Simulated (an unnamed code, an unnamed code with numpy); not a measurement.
# AlGaN2 ([0001] superlattice of 1 + 1 bilayers, cell built by hand): band edges, effective masses and transport, part 3 of 3

Aim: where do the bands of AlGaN2 ([0001] superlattice of 1 + 1 bilayers, cell built by hand) have their extrema, how heavy are electrons and holes, and what Seebeck coefficient follows?

unnamed code; DFT r2SCAN, scalar-relativistic, plane waves, PAW; PAW set soft_1.

So far, gap on the ground-state mesh (eV): step 2 (a first look on a coarse mesh) 3.37; step 3 (relaxing cell and atoms, k-mesh 9×9×4) 3.39; step 4 (relaxing cell and atoms, k-mesh 9×9×4, smearing width 0.02 eV) 3.40; step 5 (relaxing cell and atoms, k-mesh 9×9×4, occupations fixed) 3.39. The relaxed cell has a = 3.143, c = 5.093 Å (conventional setting).

The structure was built from a prototype and need not be the compound's stable phase.

## 6. Bands over the whole zone

Transport needs the bands over the whole zone. They are solved at fixed density on 12×12×8 points, with empty bands.

Contents of input.yaml:

```yaml
crystal:
  lattice:
    - [3.1433175238, 0.0, 0.0]
    - [-1.5716587619, 2.7221928278, 0.0]
    - [0.0, 0.0, 5.0928245637]
  atoms:
    - { symbol: Ga, position: [0.3333333333, 0.6666666667, -0.0007432084] }
    - { symbol: Al, position: [0.6666666667, 0.3333333333, 0.4972777919] }
    - { symbol: "N", position: [0.3333333333, 0.6666666667, 0.3844326401] }
    - { symbol: "N", position: [0.6666666667, 0.3333333333, 0.8690327764] }
kpoints:
  mp_grid: { grid: [9, 9, 4] }
  band_path:
    path:
      - [[0.0, 0.0, 0.0], [0.5, 0.0, 0.0], [0.33333333, 0.33333333, 0.0], [0.0, 0.0, 0.0], [0.0, 0.0, 0.5], [0.5, 0.0, 0.5], [0.33333333, 0.33333333, 0.5], [0.0, 0.0, 0.5]]
      - [[0.5, 0.0, 0.5], [0.5, 0.0, 0.0]]
      - [[0.33333333, 0.33333333, 0.5], [0.33333333, 0.33333333, 0.0]]
    npoints: 8
hamiltonian:
  xc: r2scan
  pseudopotentials: { kind: paw, paw: { folder: soft_1 } }
scf:
  occupations: { method: gaussian, width: 0.01 }
  n_extra_bands: 10
output:
  eigenvalues: true
  boltztrap: { nscf_kmesh: [12, 12, 8] }
basis:
  ecutwfc: 600.0
checkpoint:
  read: start.run
  write: ck
  compress: false
  write_wavefunctions: false
  write_every: 100000
```

The run is started by

```console
> dft run input.yaml --threads 4 --pin off --max-ram 9216MiB --backend cpu --events-out ev --progress --plain --runs-dir out
```

Numbers of over 12 decimals in the logs are rounded to 6 here.

The log of the run:

```text
[...]
Crystal: 4 atoms, lattice volume = 43.578 Å³
Basis set: ecut = 600 eV, 1437 PW (Γ), exchange–correlation on 108×108×180 points (64 copies of the dense FFT grid, shifted against one another)
Bands: 23, of which v1, the nominal top of the filled ones, is band 13 counted from 1 (12 counted from 0)
Symmetry: 6 space group operations
[...]
k-points: 43 of 324 (time reversal used)
[...]
SCF iter   2: F=-5104.849174 eV  HF=-5104.849174 eV  |F-HF|=2.73e-12  |Δ(HF+E_count)|=   2.21e-9  Δρ=1.25e-7  dr2=5.38e-12  dr2_τ=8.55e-13  ethr=1.00e-12  ⟨swp⟩=3.6  Hψ=2548  notcnv=0
SCF 1 converged in 2 iterations: F = -5104.849174 eV  dr2 = 5.38e-12
[...]
NSCF: frozen V_eff on 75 k-points
[...]
SCF converged after 2 iterations
Free energy (F): -5104.849174 eV
[...]
Internal energy: -5104.849174 eV  (E = F + TS)
E sigma→0 (E₀):  -5104.849174 eV
Fermi energy:    10.002750 eV
[...]
--- Band table (eV; the first three rows and the last of 43) ---
  k-point 0: bands = [... 9 lower, 7.1381, 8.1790, 8.3052, 8.3052, 11.7002, 14.5565, 18.8680, 19.6408, ... 6 higher]
  k-point 1: bands = [... 9 lower, 7.2242, 7.2242, 8.2122, 8.2122, 12.7380, 14.6638, 18.4863, 19.5908, ... 6 higher]
  k-point 2: bands = [... 9 lower, 7.3309, 7.3309, 8.0985, 8.0985, 13.7950, 14.6227, 18.1049, 18.8050, ... 6 higher]
  k-point 42: bands = [... 9 lower, 4.0284, 4.2773, 6.9465, 7.1774, 15.5516, 15.8995, 16.2768, 16.5974, ... 6 higher]
```

Elapsed: 17 s, on 4 threads of AMD EPYC (Zen 3), shared host; peak memory 0.55 GiB; 59 s of CPU time.

Electronic bands along the path, in eV, zero at the Fermi level of the run; v1 is the highest filled band, c1 the lowest empty one:

| point | v4 | v3 | v2 | v1 | c1 | c2 | c3 | c4 |
| --- | --- | --- | --- | --- | --- | --- | --- | --- |
| Γ | -2.87 | -1.82 | -1.70 | -1.70 | 1.70 | 4.55 | 8.87 | 9.64 |
| halfway | -4.44 | -3.60 | -2.36 | -2.17 | 3.98 | 5.71 | 6.89 | 8.08 |
| M | -5.62 | -4.24 | -3.81 | -2.60 | 4.17 | 4.72 | 5.78 | 8.95 |
| halfway | -5.45 | -5.10 | -3.93 | -3.49 | 4.29 | 5.84 | 6.53 | 8.24 |
| K | -5.80 | -4.64 | -4.42 | -4.39 | 3.83 | 7.33 | 7.35 | 7.87 |
| halfway | -5.32 | -3.82 | -2.75 | -2.50 | 4.64 | 6.20 | 6.78 | 7.50 |
| Γ | -2.87 | -1.82 | -1.70 | -1.70 | 1.70 | 4.55 | 8.87 | 9.64 |
| halfway | -2.78 | -2.78 | -1.79 | -1.79 | 2.73 | 4.66 | 8.48 | 9.59 |
| A | -2.67 | -2.67 | -1.90 | -1.90 | 3.79 | 4.62 | 8.10 | 8.80 |
| halfway | -3.76 | -3.47 | -3.16 | -2.71 | 4.57 | 4.92 | 7.05 | 8.25 |
| L | -3.71 | -3.61 | -3.38 | -3.16 | 3.43 | 3.95 | 6.83 | 8.13 |
| halfway | -4.81 | -4.75 | -3.18 | -2.93 | 4.30 | 4.89 | 7.09 | 8.02 |
| H | -5.97 | -5.72 | -3.06 | -2.83 | 5.55 | 5.90 | 6.27 | 6.59 |
| halfway | -3.91 | -3.62 | -3.39 | -3.17 | 4.86 | 5.22 | 7.31 | 7.97 |
| A | -2.67 | -2.67 | -1.90 | -1.90 | 3.79 | 4.62 | 8.10 | 8.80 |
| jump to L | -3.71 | -3.61 | -3.38 | -3.16 | 3.43 | 3.95 | 6.83 | 8.13 |
| halfway | -4.77 | -4.04 | -3.25 | -2.88 | 3.43 | 4.53 | 6.74 | 8.33 |
| M | -5.62 | -4.24 | -3.81 | -2.60 | 4.17 | 4.72 | 5.78 | 8.95 |
| jump to H | -5.97 | -5.72 | -3.06 | -2.83 | 5.55 | 5.90 | 6.27 | 6.59 |
| halfway | -6.38 | -4.88 | -3.67 | -3.64 | 4.64 | 6.50 | 7.01 | 7.17 |
| K | -5.80 | -4.64 | -4.42 | -4.39 | 3.83 | 7.33 | 7.35 | 7.87 |

The electronic bands as a text plot (rows in eV, shown from -7.5 to 6.6 only):

```
    6.3 |    +    ++   +  ++                  +++          + ++
    5.7 |  ++ ++++      ++  +                 +++           ++
    5.1 | +  ++   +     ++   +      +++      ++ +++++++       +
    4.5 |+   ++++++    +  +   ++++++++++    ++   ++  ++++++++  +
    4.0 |   +   +  ++++    +      ++   ++++++          ++  ++   +
    3.4 |  +                     +       +++             ++
    2.8 | +                 +
    2.2 |+                   + ++
    1.6 |                     +
    1.0 |
    0.4 |
   -0.2 |
   -0.7 |
   -1.3 |
   -1.9 |****              **********                  **
   -2.5 | * ******        **    *******              ****  **
   -3.1 |***  *   *     ** ******  ********************* **  **
   -3.7 | **** *****   *  * *    *   *******       ***   * ** **
   -4.3 |   * **** **** ** *                *     *      ****  **
   -4.9 |  *      ******   *      ***        *   *    *** *   **
   -5.4 |   **  ***** **  *          *       ****    *     ***
   -6.0 |     **     *  **            *        *   **        * **
   -6.6 |    ** ********               *       ****        ******
   -7.2 |                               *******          **
         Γ      M    K        Γ   A       L    H       A|L M|H  K
```

The path shows a direct gap of 3.40 eV (valence top at Γ, conduction bottom at Γ).

## 7. Effective masses

Central differences along 13 directions give the curvature at each extremum. Two step lengths are used, which the caption names.

input.yaml, the sections that differ from step 6:

```yaml
kpoints:
  mp_grid: { grid: [9, 9, 4] }
output:
  eigenvalues: true
  eigenstates:
    kpoints:
      - [0.0, 0.0, 0.0]
      - [0.004002196, -0.002001098, 0.0]
      - [0.0, 0.003466004, 0.0]
      - [0.0, 0.0, 0.006484386]
      - [0.00282998, 0.001035845, 0.0]
      - [0.00282998, -0.003865825, 0.0]
      - [0.00282998, -0.00141499, 0.004585153]
      - [0.00282998, -0.00141499, -0.004585153]
      [... 98 more points cut here ...]
# crystal, hamiltonian, scf, basis, checkpoint: as in step 6
```

The log of the run:

```text
[...]
Crystal: 4 atoms, lattice volume = 43.578 Å³
Basis set: ecut = 600 eV, 1437 PW (Γ), exchange–correlation on 108×108×180 points (64 copies of the dense FFT grid, shifted against one another)
Bands: 23, of which v1, the nominal top of the filled ones, is band 13 counted from 1 (12 counted from 0)
Symmetry: 6 space group operations
[...]
k-points: 43 of 324 (time reversal used)
[...]
SCF iter   2: F=-5104.849174 eV  HF=-5104.849174 eV  |F-HF|=2.73e-12  |Δ(HF+E_count)|=   2.21e-9  Δρ=1.25e-7  dr2=5.38e-12  dr2_τ=8.55e-13  ethr=1.00e-12  ⟨swp⟩=3.6  Hψ=2548  notcnv=0
SCF 1 converged in 2 iterations: F = -5104.849174 eV  dr2 = 5.38e-12
[...]
SCF converged after 2 iterations
Free energy (F): -5104.849174 eV
[...]
Internal energy: -5104.849174 eV  (E = F + TS)
E sigma→0 (E₀):  -5104.849174 eV
Fermi energy:    10.002750 eV
[...]
--- Band table (eV; the first three rows and the last of 43) ---
  k-point 0: bands = [... 9 lower, 7.1381, 8.1790, 8.3052, 8.3052, 11.7002, 14.5565, 18.8680, 19.6408, ... 6 higher]
  k-point 1: bands = [... 9 lower, 7.2242, 7.2242, 8.2122, 8.2122, 12.7380, 14.6638, 18.4863, 19.5908, ... 6 higher]
  k-point 2: bands = [... 9 lower, 7.3309, 7.3309, 8.0985, 8.0985, 13.7950, 14.6227, 18.1049, 18.8050, ... 6 higher]
  k-point 42: bands = [... 9 lower, 4.0284, 4.2773, 6.9465, 7.1774, 15.5516, 15.8995, 16.2768, 16.5974, ... 6 higher]
```

Wall time 15 s (4 threads); peak memory 0.54 GiB.

This step gave:

```
gap                             : 3.395 eV
least direct gap at the extrema : 3.395 eV
```

Principal masses from central differences at 0.008 and 0.03 1/Å; none where several bands meet, where no mass tensor could be fitted or where the gap at the point is too small for a parabola. Band extrema:

| band | point | k1 | k2 | k3 | valleys in the zone | degeneracy | E - E_VBM (eV) | direct gap there (eV) | m1 (m_e) | m2 (m_e) | m3 (m_e) | DOS mass of one valley (m_e) | conductivity mass (m_e) | non-parabolicity (1/eV) |
| --- | --- | --- | --- | --- | --- | --- | --- | --- | --- | --- | --- | --- | --- | --- |
| conduction | Γ | 0 | 0 | 0 | 1 | 1 | 3.395 | 3.395 | 0.243 | 0.243 | 0.243 | 0.243 | 0.243 | - |
| valence | Γ | 0 | 0 | 0 | 1 | 2 | 0 | 3.395 | - | - | - | - | - | - |

Cartesian directions of the cell. Directional masses, by row:

| band | point | branch from the edge | offset from the edge (eV) | m along 100 (m_e) | m along 010 (m_e) | m along 001 (m_e) | m along 110 (m_e) | m along 101 (m_e) | m along 011 (m_e) | m along 111 (m_e) |
| --- | --- | --- | --- | --- | --- | --- | --- | --- | --- | --- |
| conduction | Γ | 1 | 0 | 0.243 | 0.243 | 0.243 | 0.243 | 0.243 | 0.243 | 0.243 |
| valence | Γ | 1 | 0 | 2.07 | 2.07 | 3.4 | 2.06 | 2.57 | 2.89 | 2.23 |
| valence | Γ | 2 | 0 | 0.258 | 0.258 | 3.4 | 0.258 | 0.479 | 0.469 | 0.376 |

The band alignment (eV, zero at the valence-band maximum):

|  | energy (eV) |
| --- | --- |
| conduction Γ | 3.40 |
| valence Γ | 0.00 |
| valence Γ | 0.00 |

The refined gap is 3.395 eV, within a few meV of the value on the ground-state mesh.

## 8. Transport from the interpolated bands

The bands are interpolated by star functions and summed on a fine mesh. With rigid bands and one relaxation time τ, the Seebeck coefficient is free of τ and the conductivities scale with it.

This step: DFT r2SCAN, scalar-relativistic, plane waves, PAW; PAW set soft_1 (unnamed code with numpy post-processing).

This step gave:

```
hole density-of-states mass at 300 K     : 2.97 m_e, all valleys
electron density-of-states mass at 300 K : 0.237 m_e, all valleys; rough where light
gap used                                 : 3.395 eV
```

Rigid bands, constant relaxation time; rows that the mesh does not resolve are left out; y agrees with x. Transport, by row:

| T (K) | doping (cm^-3, + holes) | mu - E_VBM (eV) | S x (uV/K) | S z (uV/K) | sigma/tau x (1/(Ω m s)) | sigma/tau z (1/(Ω m s)) | kappa_e/tau x (W/(m K s)) | kappa_e/tau z (W/(m K s)) | S² sigma/tau x (W/(m K² s)) | S² sigma/tau z (W/(m K² s)) | R_H, B along z (cm³/C) | Lorenz number (1e-8 V²/K²) | conductivity mass (m_e) | minority/majority carriers | mean S with tau ~ 1/DOS (uV/K) |
| --- | --- | --- | --- | --- | --- | --- | --- | --- | --- | --- | --- | --- | --- | --- | --- |
| 300 | -1.00e21 | 4.455 | -12.1 | -13.8 | 6.24e19 | 6.26e19 | 4.35e14 | 4.60e14 | 9.06e9 | 1.19e10 | -0.00609 | 2.37 | 0.451 | 1.80e-76 | -4.4 |
| 300 | -3.00e20 | 3.952 | -16.5 | -22.2 | 2.37e19 | 2.42e19 | 1.76e14 | 1.85e14 | 6.46e9 | 1.19e10 | -0.021 | 2.51 | 0.355 | 1.80e-67 | -1 |
| 300 | 1.00e17 | 0.185 | 827.6 | 832.2 | 2.06e15 | 8.73e14 | 1.12e10 | 4.95e9 | 1.41e9 | 6.04e8 | 86.8 | 1.83 | 1.69 | 3.40e-53 | 786.3 |
| 300 | 1.00e18 | 0.1255 | 629.2 | 633.8 | 2.06e16 | 8.73e15 | 1.12e11 | 4.95e10 | 8.16e9 | 3.51e9 | 8.68 | 1.83 | 1.69 | 3.40e-55 | 588 |
| 300 | 3.00e18 | 0.0969 | 534.6 | 539.3 | 6.18e16 | 2.62e16 | 3.37e11 | 1.49e11 | 1.77e10 | 7.62e9 | 2.89 | 1.83 | 1.69 | 3.80e-56 | 493.5 |
| 300 | 1.00e19 | 0.0653 | 431.2 | 435.8 | 2.06e17 | 8.74e16 | 1.13e12 | 4.97e11 | 3.83e10 | 1.66e10 | 0.867 | 1.84 | 1.69 | 3.30e-57 | 390.2 |
| 300 | 3.00e19 | 0.0354 | 337.5 | 342.1 | 6.19e17 | 2.63e17 | 3.42e12 | 1.51e12 | 7.05e10 | 3.08e10 | 0.288 | 1.85 | 1.69 | 3.50e-58 | 296.9 |
| 300 | 1.00e20 | -9.00e-4 | 237.1 | 241.8 | 2.07e18 | 8.82e17 | 1.17e13 | 5.20e12 | 1.16e11 | 5.16e10 | 0.0855 | 1.91 | 1.69 | 2.60e-59 | 197.5 |
| 300 | 3.00e20 | -0.0438 | 152.6 | 157.3 | 6.18e18 | 2.68e18 | 3.77e13 | 1.68e13 | 1.44e11 | 6.63e10 | 0.0278 | 2.04 | 1.69 | 1.60e-60 | 113.9 |
| 300 | 1.00e21 | -0.1194 | 84.9 | 90.2 | 1.98e19 | 8.93e18 | 1.38e14 | 6.32e13 | 1.42e11 | 7.26e10 | 0.00815 | 2.33 | 1.74 | 2.60e-62 | 46.5 |
| 600 | -1.00e21 | 4.451 | -19.8 | -19.5 | 6.09e19 | 6.24e19 | 8.76e14 | 9.03e14 | 2.38e10 | 2.38e10 | -0.00624 | 2.4 | 0.459 | 1.50e-38 | -3.8 |
| 600 | -3.00e20 | 3.947 | -38.4 | -38.8 | 2.37e19 | 2.45e19 | 3.39e14 | 3.50e14 | 3.50e10 | 3.69e10 | -0.0209 | 2.38 | 0.352 | 8.60e-34 | -9.1 |
| 600 | -1.00e20 | 3.68 | -71 | -72.7 | 9.23e18 | 9.41e18 | 1.25e14 | 1.27e14 | 4.66e10 | 4.97e10 | -0.0626 | 2.25 | 0.303 | 4.50e-31 | -41.8 |
| 600 | -1.00e19 | 3.422 | -210.6 | -213.5 | 1.07e18 | 1.05e18 | 1.23e13 | 1.22e13 | 4.73e10 | 4.78e10 | -0.627 | 1.93 | 0.266 | 6.50e-28 | -169.6 |
| 600 | -3.00e18 | 3.347 | -307.4 | -310.5 | 3.25e17 | 3.18e17 | 3.63e12 | 3.61e12 | 3.07e10 | 3.06e10 | -2.09 | 1.87 | 0.262 | 9.40e-27 | -262 |
| 600 | -1.00e18 | 3.286 | -400 | -403.1 | 1.09e17 | 1.06e17 | 1.20e12 | 1.20e12 | 1.74e10 | 1.73e10 | -6.28 | 1.85 | 0.261 | 9.20e-26 | -353.2 |
| 600 | -1.00e17 | 3.165 | -597.4 | -600.5 | 1.09e16 | 1.06e16 | 1.20e11 | 1.19e11 | 3.90e9 | 3.84e9 | -62.8 | 1.84 | 0.26 | 9.50e-24 | -550.1 |
| 600 | 1.00e17 | 0.424 | 922.3 | 930.6 | 2.01e15 | 8.95e14 | 2.35e10 | 1.12e10 | 1.71e9 | 7.75e8 | 84.4 | 1.98 | 1.72 | 9.50e-24 | 868.7 |
| 600 | 1.00e18 | 0.3049 | 723.9 | 732.2 | 2.01e16 | 8.95e15 | 2.35e11 | 1.12e11 | 1.05e10 | 4.80e9 | 8.44 | 1.98 | 1.72 | 9.50e-26 | 670.3 |
| 600 | 3.00e18 | 0.2479 | 629.3 | 637.6 | 6.02e16 | 2.69e16 | 7.06e11 | 3.36e11 | 2.39e10 | 1.09e10 | 2.81 | 1.98 | 1.72 | 1.10e-26 | 575.7 |
| 600 | 1.00e19 | 0.1853 | 525.7 | 534 | 2.01e17 | 8.95e16 | 2.36e12 | 1.12e12 | 5.55e10 | 2.55e10 | 0.844 | 1.98 | 1.72 | 9.40e-28 | 472.2 |
| 600 | 3.00e19 | 0.1275 | 431.6 | 439.9 | 6.02e17 | 2.69e17 | 7.09e12 | 3.37e12 | 1.12e11 | 5.20e10 | 0.281 | 1.99 | 1.72 | 1.00e-28 | 378.1 |
| 600 | 1.00e20 | 0.0618 | 329.6 | 338 | 2.00e18 | 8.97e17 | 2.38e13 | 1.13e13 | 2.18e11 | 1.02e11 | 0.0842 | 2 | 1.72 | 8.60e-30 | 276.4 |
| 600 | 3.00e20 | -0.0047 | 240.3 | 248.6 | 5.97e18 | 2.70e18 | 7.26e13 | 3.48e13 | 3.45e11 | 1.67e11 | 0.028 | 2.05 | 1.73 | 8.00e-31 | 187.7 |
| 600 | 1.00e21 | -0.0981 | 154.1 | 162.2 | 1.95e19 | 9.08e18 | 2.48e14 | 1.21e14 | 4.63e11 | 2.39e11 | 0.00844 | 2.14 | 1.76 | 3.90e-32 | 106.5 |
| 900 | -3.00e20 | 3.938 | -57.4 | -57.6 | 2.35e19 | 2.43e19 | 4.86e14 | 5.00e14 | 7.74e10 | 8.06e10 | -0.021 | 2.3 | 0.356 | 2.10e-22 | -18.5 |
| 900 | -1.00e20 | 3.664 | -102.7 | -104.5 | 9.03e18 | 9.22e18 | 1.74e14 | 1.77e14 | 9.52e10 | 1.01e11 | -0.0629 | 2.14 | 0.31 | 2.10e-20 | -63.4 |
| 900 | -1.00e19 | 3.371 | -262.2 | -265.4 | 1.01e18 | 1.01e18 | 1.71e13 | 1.73e13 | 6.97e10 | 7.11e10 | -0.63 | 1.89 | 0.278 | 9.20e-18 | -216 |
| 900 | -3.00e18 | 3.267 | -362 | -365.3 | 3.08e17 | 3.05e17 | 5.11e12 | 5.14e12 | 4.04e10 | 4.07e10 | -2.1 | 1.85 | 0.275 | 1.20e-16 | -314.1 |
| 900 | -1.00e18 | 3.179 | -455.6 | -458.9 | 1.03e17 | 1.02e17 | 1.70e12 | 1.71e12 | 2.14e10 | 2.15e10 | -6.3 | 1.84 | 0.274 | 1.10e-15 | -407.1 |
| 900 | -1.00e17 | 2.999 | -653.4 | -656.8 | 1.03e16 | 1.02e16 | 1.70e11 | 1.71e11 | 4.41e9 | 4.41e9 | -63 | 1.84 | 0.274 | 1.10e-13 | -604.7 |
| 900 | 1.00e17 | 0.6857 | 980.3 | 992.2 | 1.96e15 | 9.16e14 | 3.32e10 | 1.72e10 | 1.88e9 | 9.01e8 | 85.2 | 1.92 | 1.75 | 1.10e-13 | 925.9 |
| 900 | 1.00e18 | 0.5071 | 781.9 | 793.8 | 1.96e16 | 9.16e15 | 3.32e11 | 1.72e11 | 1.20e10 | 5.77e9 | 8.52 | 1.92 | 1.75 | 1.10e-15 | 727.5 |
| 900 | 3.00e18 | 0.4218 | 687.2 | 699.2 | 5.88e16 | 2.75e16 | 9.97e11 | 5.16e11 | 2.78e10 | 1.34e10 | 2.84 | 1.92 | 1.75 | 1.20e-16 | 632.8 |
| 900 | 1.00e19 | 0.3282 | 583.6 | 595.5 | 1.96e17 | 9.16e16 | 3.32e12 | 1.72e12 | 6.68e10 | 3.25e10 | 0.852 | 1.92 | 1.75 | 1.10e-17 | 529.2 |
| 900 | 3.00e19 | 0.2422 | 489.2 | 501.2 | 5.88e17 | 2.75e17 | 9.98e12 | 5.17e12 | 1.41e11 | 6.90e10 | 0.284 | 1.92 | 1.75 | 1.20e-18 | 435 |
| 900 | 1.00e20 | 0.1462 | 386.5 | 398.4 | 1.96e18 | 9.17e17 | 3.33e13 | 1.73e13 | 2.92e11 | 1.46e11 | 0.0852 | 1.93 | 1.75 | 1.10e-19 | 332.8 |
| 900 | 3.00e20 | 0.0536 | 294.7 | 306.7 | 5.85e18 | 2.76e18 | 1.00e14 | 5.22e13 | 5.08e11 | 2.60e11 | 0.0284 | 1.94 | 1.75 | 1.10e-20 | 242.5 |
| 900 | 1.00e21 | -0.0645 | 200 | 212.1 | 1.93e19 | 9.29e18 | 3.35e14 | 1.77e14 | 7.71e11 | 4.18e11 | 0.0086 | 1.97 | 1.77 | 7.00e-22 | 154.1 |

Mean of the diagonal. Seebeck coefficient against p-type doping:

| p-type doping (cm^-3) | 300 K (μV/K) | 600 K (μV/K) | 900 K (μV/K) |
| --- | --- | --- | --- |
| 1.0e17 | 829 | 925 | 984 |
| 1.0e18 | 631 | 727 | 786 |
| 3.0e18 | 536 | 632 | 691 |
| 1.0e19 | 433 | 528 | 588 |
| 3.0e19 | 339 | 434 | 493 |
| 1.0e20 | 239 | 332 | 390 |
| 3.0e20 | 154 | 243 | 299 |
| 1.0e21 | 86.7 | 157 | 204 |

The density of states has structure finer than the step of the table below, so its rows give means over 0.25 eV, whole bins alone (the curve runs from -1.5 to 4.86 eV). Peaks (eV: height): -1.220: 4.98.

The density of states by energy, zero at the valence-band maximum; means over each step:

| energy (eV) | density of states (states/eV/cell) |
| --- | --- |
| -1.25 | 4.07 |
| -1.00 | 2.58 |
| -0.75 | 1.67 |
| -0.50 | 1.23 |
| -0.25 | 0.901 |
| 0.00 | 0.176 |
| 0.25 | 0 |
| 0.50 | 0 |
| 0.75 | 0 |
| 1.00 | 0 |
| 1.25 | 0 |
| 1.50 | 0 |
| 1.75 | 0 |
| 2.00 | 0 |
| 2.25 | 0 |
| 2.50 | 0 |
| 2.75 | 0 |
| 3.00 | 0 |
| 3.25 | 0 |
| 3.50 | 0.0118 |
| 3.75 | 0.0280 |
| 4.00 | 0.0458 |
| 4.25 | 0.0638 |
| 4.50 | 0.0872 |

Settings: bands on 12×12×8 points, 759 star functions (5 a point), sums on 72×72×40; no shift of the gap.

The thermal density-of-states mass of electrons, 0.24 mₑ, agrees with 0.24 mₑ from the curvature and the valley count.

## 9. Outcome

| Property | Result |
| --- | --- |
| gap | 3.395 eV, direct |
| valence-band maximum | Γ |
| conduction-band minimum | Γ |
| electron masses (mₑ) | 0.243, 0.243, 0.243 |
| hole masses along [100], from the top branch down (mₑ) | 2.07, 0.258 |
| hole masses along [001], from the top branch down (mₑ) | 3.4, 3.4 |
| Seebeck coefficient at 300 K, p-type 1e19 cm⁻³ (x, y, z) | 431, 431, 436 µV/K |

AlGaN2 ([0001] superlattice of 1 + 1 bilayers, cell built by hand) has a direct gap of 3.40 eV at this level, from Γ to Γ, with conductivity masses of 0.24 mₑ (from the curvature) for electrons and 1.7 mₑ (thermal average) for holes. The conduction valley is nearly isotropic. The valence top is 2-fold degenerate, so holes have several branches whose masses depend on direction. Between 1e17 and 1e18 cm⁻³ the Seebeck coefficient of holes falls by 198 µV/K, the (k/e) ln 10 = 198 µV/K a decade of a non-degenerate gas. The Lorenz number goes from 1.83 there (1.86 for one parabolic band at constant τ) to 2.33 at 1e21 cm⁻³, near the degenerate limit of 2.44, in 1e-8 V²/K². Semilocal functionals usually give gaps that are too small, and light masses that are too light along with them. Spin–orbit coupling is left out, which can shift and split bands of the heavier elements. The PAW files were made for PBE, whichever functional acts on the valence electrons. The cell was built by hand with ideal stacking and relaxed free-standing, without a substrate.

[Launcher and loader lines and one remark on files are left out of these logs.]

[Logs are printed without paths, hosts, clocks, repeated set-up lines and the standing remarks that a program may print on its own settings, such as how far it seeks lower states.]

[Hosts, paths, dates, database ids (printed as entryN), source tags and the programs' standing remarks are cut or masked in the printed files.]
